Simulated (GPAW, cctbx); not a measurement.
## MgS under hydrostatic strain (PBE): the 111 structure factor

Question: how do the X-ray and electron structure factors of 111 follow the lattice constant, and does the bonding part keep its size?

MgS (Fm-3m, 8 atoms in the cube) is run at 7 fixed lattice constants; settings at the smallest: PBE, 600 eV, 8×8×8 k-points, Fermi–Dirac width 0.02 eV. All densities: GPAW, PBE, all-electron density rebuilt from PAW, static atoms, no spin–orbit coupling; “free” means superposed spherical PBE atoms. F and V are absolute values.

| a (Å) | d (Å) | F free (e) | F crystal (e) | ΔF (e) | V free (V) | V crystal (V) | Δρ at the bond midpoint (e/Å³) |
| --- | --- | --- | --- | --- | --- | --- | --- |
| 5.0208 | 2.8988 | 11.05 | 12.08 | +1.02 | 1.505 | 1.193 | +0.04 |
| 5.0993 | 2.9441 | 11.20 | 12.25 | +1.05 | 1.438 | 1.123 | +0.04 |
| 5.1672 | 2.9833 | 11.32 | 12.40 | +1.07 | 1.382 | 1.065 | +0.04 |
| 5.2300 | 3.0195 | 11.44 | 12.54 | +1.10 | 1.333 | 1.012 | +0.04 |
| 5.3660 | 3.0981 | 11.67 | 12.83 | +1.16 | 1.233 | 0.903 | +0.04 |
| 5.4392 | 3.1403 | 11.79 | 12.98 | +1.20 | 1.183 | 0.847 | +0.03 |

**Problem.** Fit |V(111)| of the crystal against a and predict it at a = 5.2980 Å.

Take x = a − 5.2. Least squares by hand for |V| = A + B·x, n = 6: Σx = 0.12250, Σy = 6.1430, Σx² = 0.129002, Σxy = 0.0211. B = (nΣxy − ΣxΣy)/(nΣx² − (Σx)²) = -0.8250, A = (Σy − BΣx)/n = 1.0407. Residuals: +0.004, -0.001, -0.003, -0.004, -0.001, +0.004 V.

At x = 0.0980 the line gives 0.960 V.

A parabola through the same points has an x² coefficient of +0.1797 (r.m.s. residual 0.000, against 0.003 for the line) and gives 0.957 V.

The withheld run gives 0.956 V: the line misses by +0.004 and the parabola by +0.001 V, on a range of 0.346 V across the series. Its full row: a (Å) 5.2980, d (Å) 3.0588, F free (e) 11.55, F crystal (e) 12.68, ΔF (e) +1.13, V free (V) 1.282, V crystal (V) 0.956, Δρ at the bond midpoint (e/Å³) +0.04.

|V| falls by 0.043 V, or 4.3 %, for each per cent of expansion. The bonding part ΔF goes from +1.02 e at the smallest cell to +1.20 e at the largest, so it grows as the cell expands. In V it is worth -20.7 to -28.4 %.

Wall times in the study that this comes from, which may hold more runs than are used here (MgS), on shared hosts:

| program | run | level | atoms | k-mesh | cutoff | hardware | runs | wall time |
| --- | --- | --- | --- | --- | --- | --- | --- | --- |
| GPAW | SCF and density | PBE | 2 | 8×8×8 | 600 eV | 4 MPI ranks of Arm Neoverse N1 | 4 | 10 to 17 s each |
| cctbx | structure factors | – | – | – | – | 1 thread of Arm Neoverse N1 | 7 | 0.46 to 0.76 s each |
| GPAW | SCF and density | PBE | 2 | 7×7×7 | 600 eV | 4 MPI ranks of Arm Neoverse N1 | 3 | 10 to 18 s each |

Each time is that of one step. Some steps read the files of earlier runs, which need not all be listed here.
